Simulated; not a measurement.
## Changed inputs in constrained RPA: K2TcCl6 (started from the K2PtCl6 type) (Fm-3m)

Aim: hold the target of a cRPA run on K2TcCl6 (started from the K2PtCl6 type) (Fm-3m) and move one thing at a time.

Program: an electronic-structure code. Level of theory: constrained RPA on LDA, plane waves, PAW. Results are calculated unless marked as measured.

Most raw output is cut from this account.

The structure was built from a prototype and need not be the compound's stable phase.

## 1. The starting structure

The structure is cubic, space group Fm-3m (No. 225). Conventional cell: a = 9.324 Å, b = 9.324 Å, c = 9.324 Å, α = 90.00°, β = 90.00°, γ = 90.00°. Nearest to K lie 12 Cl at 3.30 Å. Nearest to Tc lie 6 Cl at 2.31 Å. Nearest to Cl lie 1 Tc at 2.31 Å and 4 K at 3.30 Å. Farther neighbours and most contacts between anions are not listed.

The structure was relaxed with LDA. The structure type comes from a generator and need not be one that this composition takes. The structure was generated from a model, not taken from a measurement. The runs that relaxed it are not among those shown. The program's search for lower electronic states was switched off, so nothing shows that the state found is the lowest. The default PAW set here is soft_2. Its files were made with PBE.

## 2. Base: Tc t2g, bands v2 to c1, 2×2×2 mesh, medium accuracy

Constrained RPA screens the interaction with every transition except those inside the target bands, which a later many-body model would treat itself.

Contents of input.yaml:

```yaml
crystal:
  lattice:
    - [4.66207492, 0.0, 4.66207492]
    - [4.66207492, 4.66207492, 0.0]
    - [0.0, 4.66207492, 4.66207492]
  atoms:
    - { symbol: K, position: [0.25, 0.25, 0.25] }
    - { symbol: K, position: [0.75, 0.75, 0.75] }
    - { symbol: Tc, position: [0.0, 0.0, 0.0] }
    - { symbol: Cl, position: [0.2477198361, 0.2477198361, 0.7522801639] }
    - { symbol: Cl, position: [0.7522801639, 0.7522801639, 0.2477198361] }
    - { symbol: Cl, position: [0.2477198361, 0.7522801639, 0.2477198361] }
    - { symbol: Cl, position: [0.7522801639, 0.2477198361, 0.7522801639] }
    - { symbol: Cl, position: [0.7522801639, 0.2477198361, 0.2477198361] }
    - { symbol: Cl, position: [0.2477198361, 0.7522801639, 0.7522801639] }
kpoints:
  mp_grid: { grid: [4, 4, 4] }
hamiltonian:
  xc: lda
scf:
  occupations: { method: gaussian, width: 0.08 }
  n_extra_bands: 19
  max_iter: 150
  lower_state_search: "off"
output:
  crpa:
    kmesh: [2, 2, 2]
    target_bands: [v2, c1]
    projections: [{ species: Tc, l: d, shell: 4, orbitals: [dxz, dyz, dxy] }]
  local_orbitals:
    kmesh: [4, 4, 4]
    orbitals: [{ species: Tc, l: d, shell: 4, orbitals: [dxz, dyz, dxy] }]
    window: { bands: [v2, c1] }
    seedname: lo
```

Run with:

```console
$ dft run input.yaml --threads 4 --pin off --max-ram 14745MiB --backend cpu --events-out ev --progress --plain --runs-dir out
```

The job ended after 23 s (4 threads of Arm Neoverse V2, shared host; peak memory 1 GiB).

Numbers from this step:

- U: 3.011 eV
- U prime (inter-orbital): 2.432 eV
- J: 0.2481 eV
- bare V: 10.91 eV
- bare J: 0.3568 eV
- stated bound on U: 0.006656 eV
- U over bare V: 0.2759
- electrons in the window: 3.000
- head of the constrained inverse dielectric matrix: 0.2321
- least eigenvalue of the projection's overlap: 0.6357
- target functions: 3
- bands in the sums: 78
- r.m.s. miss of the model bands: 0.004315 eV
- width of the target bands: 0.8417 eV
- weight of the projected orbitals in the window: 0.6806

On the Tc t2g shell, screening brings the on-site interaction from 10.9 eV down to U = 3.01 eV.

## 3. Changed: 4×4×4 mesh

input.yaml: that of step 2 with these lines changed.

```diff
@@ -26,9 +26,4 @@
   crpa:
-    kmesh: [2, 2, 2]
+    kmesh: [4, 4, 4]
     target_bands: [v2, c1]
     projections: [{ species: Tc, l: d, shell: 4, orbitals: [dxz, dyz, dxy] }]
-  local_orbitals:
-    kmesh: [4, 4, 4]
-    orbitals: [{ species: Tc, l: d, shell: 4, orbitals: [dxz, dyz, dxy] }]
-    window: { bands: [v2, c1] }
-    seedname: lo
```

It took 4.1 min on 4 threads; peak memory 1.4 GiB; 16 min of CPU time.

This step gave:

```
U                                                 : 2.860 eV
U prime (inter-orbital)                           : 2.306 eV
J                                                 : 0.2367 eV
bare V                                            : 10.52 eV
bare J                                            : 0.3432 eV
stated bound on U                                 : 0.005697 eV
U over bare V                                     : 0.2718
electrons in the window                           : 3.000
head of the constrained inverse dielectric matrix : 0.2851
least eigenvalue of the projection's overlap      : 0.6357
target functions                                  : 3
bands in the sums                                 : 78
width of the target bands                         : 0.8417 eV
weight of the projected orbitals in the window    : 0.6806
```

On the Tc t2g shell, screening brings the on-site interaction from 10.5 eV down to U = 2.86 eV.

## 4. Changed: smooth pair densities

input.yaml: that of step 3 with these lines changed.

```diff
@@ -26,4 +26,5 @@
   crpa:
-    kmesh: [4, 4, 4]
+    kmesh: [2, 2, 2]
     target_bands: [v2, c1]
     projections: [{ species: Tc, l: d, shell: 4, orbitals: [dxz, dyz, dxy] }]
+    pair_densities: pseudo
```

Run time: 20 s. Hardware: 4 threads; peak memory 0.77 GiB.

Numbers from this step:

- U: 3.016 eV
- U prime (inter-orbital): 2.431 eV
- J: 0.2506 eV
- bare V: 10.91 eV
- bare J: 0.3568 eV
- stated bound on U: 0.005542 eV
- U over bare V: 0.2763
- electrons in the window: 3.000
- head of the constrained inverse dielectric matrix: 0.2322
- least eigenvalue of the projection's overlap: 0.6357
- target functions: 3
- bands in the sums: 78
- width of the target bands: 0.8417 eV
- weight of the projected orbitals in the window: 0.6806

On the Tc t2g shell, screening brings the on-site interaction from 10.9 eV down to U = 3.02 eV.

## 5. Changed: sums over states on smooth products

input.yaml: that of step 4 with these lines changed.

```diff
@@ -29,2 +29,5 @@
     projections: [{ species: Tc, l: d, shell: 4, orbitals: [dxz, dyz, dxy] }]
+    accuracy: sum_over_states
     pair_densities: pseudo
+    n_empty_bands: 76
+    ecut_chi: 136
```

It took 6.5 s on 4 threads; peak memory 0.67 GiB.

This variant gives U = 3.16 eV against 3.01 eV. It is a finite sum over empty states with no bound on its error and stays out of the table below.

## 6. Changed: a hybrid parent, which the program doesn't serve

This step: constrained RPA on HSE06, plane waves, PAW.

input.yaml: that of step 5 with these lines changed.

```diff
@@ -18,3 +18,3 @@
 hamiltonian:
-  xc: lda
+  xc: hse06
 scf:
@@ -29,5 +29 @@
     projections: [{ species: Tc, l: d, shell: 4, orbitals: [dxz, dyz, dxy] }]
-    accuracy: sum_over_states
-    pair_densities: pseudo
-    n_empty_bands: 76
-    ecut_chi: 136
```

Run time: 0.04 s. Hardware: 4 threads; peak memory 0.029 GiB.

The input was rejected at the start.

The program's message: “Error: output.crpa with hamiltonian.xc: <hybrid> — the cRPA pass is not lent the exchange term, and with exact exchange the velocity is complete only between two filled bands or a filled and an empty …”

The fault put into this input: a hybrid parent, which the program doesn't serve.

## 7. Changed: volume +6 %

This step: constrained RPA on LDA, plane waves, PAW.

The cell differs from the one that the last finished run ended in (a 6.593 → 6.722 Å, b 6.593 → 6.722 Å, c 6.593 → 6.722 Å).

input.yaml: that of step 6 with these lines changed.

```diff
@@ -2,5 +2,5 @@
   lattice:
-    - [4.66207492, 0.0, 4.66207492]
-    - [4.66207492, 4.66207492, 0.0]
-    - [0.0, 4.66207492, 4.66207492]
+    - [4.7535113675, 0.0, 4.7535113675]
+    - [4.7535113675, 4.7535113675, 0.0]
+    - [0.0, 4.7535113675, 4.7535113675]
   atoms:
@@ -18,3 +18,3 @@
 hamiltonian:
-  xc: hse06
+  xc: lda
 scf:
@@ -29 +29,6 @@
     projections: [{ species: Tc, l: d, shell: 4, orbitals: [dxz, dyz, dxy] }]
+  local_orbitals:
+    kmesh: [4, 4, 4]
+    orbitals: [{ species: Tc, l: d, shell: 4, orbitals: [dxz, dyz, dxy] }]
+    window: { bands: [v2, c1] }
+    seedname: lo
```

Elapsed: 26 s, on 4 threads; peak memory 1 GiB.

This step gave:

```
U                                                 : 3.057 eV
U prime (inter-orbital)                           : 2.468 eV
J                                                 : 0.2536 eV
bare V                                            : 11.04 eV
bare J                                            : 0.3663 eV
stated bound on U                                 : 0.006520 eV
U over bare V                                     : 0.2768
electrons in the window                           : 3.000
head of the constrained inverse dielectric matrix : 0.2411
least eigenvalue of the projection's overlap      : 0.6453
target functions                                  : 3
bands in the sums                                 : 78
r.m.s. miss of the model bands                    : 0.003385 eV
width of the target bands                         : 0.7271 eV
weight of the projected orbitals in the window    : 0.6925
```

On the Tc t2g shell, screening brings the on-site interaction from 11.0 eV down to U = 3.06 eV.

## 8. Changed: potentials

This step: constrained RPA on LDA, plane waves, norm-conserving pseudopotentials.

input.yaml: that of step 7 with these lines changed.

```diff
@@ -2,5 +2,5 @@
   lattice:
-    - [4.7535113675, 0.0, 4.7535113675]
-    - [4.7535113675, 4.7535113675, 0.0]
-    - [0.0, 4.7535113675, 4.7535113675]
+    - [4.66207492, 0.0, 4.66207492]
+    - [4.66207492, 4.66207492, 0.0]
+    - [0.0, 4.66207492, 4.66207492]
   atoms:
@@ -19,2 +19,3 @@
   xc: lda
+  pseudopotentials: { kind: nc }
 scf:
@@ -29,6 +30 @@
     projections: [{ species: Tc, l: d, shell: 4, orbitals: [dxz, dyz, dxy] }]
-  local_orbitals:
-    kmesh: [4, 4, 4]
-    orbitals: [{ species: Tc, l: d, shell: 4, orbitals: [dxz, dyz, dxy] }]
-    window: { bands: [v2, c1] }
-    seedname: lo
```

It took 67 s on 4 threads; peak memory 2 GiB.

Numbers from this step:

```yaml
u: 3.009 eV
u_prime_inter_orbital: 2.431 eV
j: 0.2473 eV
bare_v: 10.92 eV
bare_j: 0.3566 eV
stated_bound_on_u: 0.009779 eV
u_over_bare_v: 0.2756
electrons_in_the_window: 3.000
head_of_the_constrained_inverse_dielectric_matrix: 0.2321
least_eigenvalue_of_the_projection_s_overlap: 0.6350
target_functions: 3
bands_in_the_sums: 78
width_of_the_target_bands: 0.8415 eV
weight_of_the_projected_orbitals_in_the_window: 0.6804
```

On the Tc t2g shell, screening brings the on-site interaction from 10.9 eV down to U = 3.01 eV.

## 9. Side by side

Times are wall times on 4 threads of Arm Neoverse V2, shared host, good to a factor of about two.

```tsv
run	bare V (eV)	U (eV)	J (eV)	bound on U (eV)	width (eV)	time
target window	10.91	3.011	0.248	0.0067	0.84	23 s
4×4×4 mesh	10.52	2.860	0.237	0.0057	0.84	4.1 min
smooth pair densities	10.91	3.016	0.251	0.0055	0.84	20 s
volume +6 %	11.04	3.057	0.254	0.0065	0.73	26 s
potentials	10.92	3.009	0.247	0.0098	0.84	67 s
```

## 10. What came out

```
target window         : U 3.01 eV, J 0.25 eV
4×4×4 mesh            : U 2.86 eV, J 0.24 eV
smooth pair densities : U 3.02 eV, J 0.25 eV
volume +6 %           : U 3.06 eV, J 0.25 eV
potentials            : U 3.01 eV, J 0.25 eV
```

In words: 4×4×4 mesh moves U by −0.15 eV at 10 times the time. Smooth pair densities moves U by +0.005 eV (within the solver's bounds, for the mean over orbitals). Volume +6 % moves U by +0.05 eV. Potentials moves U by −0.002 eV (within the solver's bounds, for the mean over orbitals) at 2.8 times the time. The printed bound covers the solver alone, not the mesh. The parent state is non-magnetic and the interaction static (zero frequency); U depends on the window and the orbitals, so it belongs to this model alone. Coarse meshes can leave U off its limit, most where the target bands are metallic.

[Paths, hosts, dates, memory and timing lines, banners, echoed tables and standing remarks are left out of the program output.]

[Logs are printed without paths, hosts, clocks, repeated set-up lines and the standing remarks that a program may print on its own settings, such as how far it seeks lower states.]

[Runs of the session that timed out or met a known fault of the program may be left out.]

[Hosts, paths, dates, database ids (printed as entryN), source tags and the programs' standing remarks are cut or masked in the printed files.]
